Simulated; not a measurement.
Consider MnI2 (1T sheet).

The cell holds 3 atoms: 1 Mn and 2 I. Its edges and angles: a = 3.780 Å, b = 3.780 Å, c = 30.583 Å, α = 90.0°, β = 90.0°, γ = 120.0°. Vacuum lies along c.

```xyz
3
Lattice="0.0000 2.6729 2.6729 2.6729 -2.6729 0.0000 17.6570 17.6570 -17.6570" Properties=species:S:1:pos:R:3
Mn    5.5978    5.5978   -5.5978
I     8.1809    5.5079   -5.5079
I     5.6877    5.6877   -3.0148
```

The structure was relaxed with LDA. The structure was generated from a model, not taken from a measurement. The runs that relaxed it are not among those shown. The program's search for lower electronic states was switched off, so nothing shows that the state found is the lowest. Spin-orbit coupling is left out unless a run names it. PAW set soft_2, made with PBE.

A constrained-RPA run (non-magnetic LDA; Mn t2g, bands v3 to v1, 6×6×1 mesh, medium accuracy) builds 3 functions on bands 0.93 eV wide, with 5.0 electrons in the window. The bare on-site interaction is 15.9 eV and the bare J 0.54 eV.

Question: What U and J survive the screening?

On the Mn t2g shell, U = 2.34 eV (15 % of the bare value), U′ = 1.60 eV, J = 0.35 eV.

The parent state is non-magnetic and the interaction static (zero frequency); U depends on the window and the orbitals, so it belongs to this model alone. A model of the t2g bands alone assumes low spin; where the ion is high-spin, as for many Cr, Mn, Fe and Co compounds, the eg bands are needed too.

Cost of the run (SCF and constrained RPA, LDA, MnI2, 3 atoms, k-mesh 6×6×1, cutoff 420 eV, screening k-mesh 6×6×1): 4.9 min of wall time on 4 threads of Arm Neoverse V2, shared host.

[Paths, hosts, dates, memory and timing lines, banners, echoed tables and standing remarks are left out of the program output.]

[Logs are printed without paths, hosts, clocks, repeated set-up lines and the standing remarks that a program may print on its own settings, such as how far it seeks lower states.]

[Runs of the session that timed out or met a known fault of the program may be left out.]

[Hosts, paths, dates, database ids (printed as entryN), source tags and the programs' standing remarks are cut or masked in the printed files.]
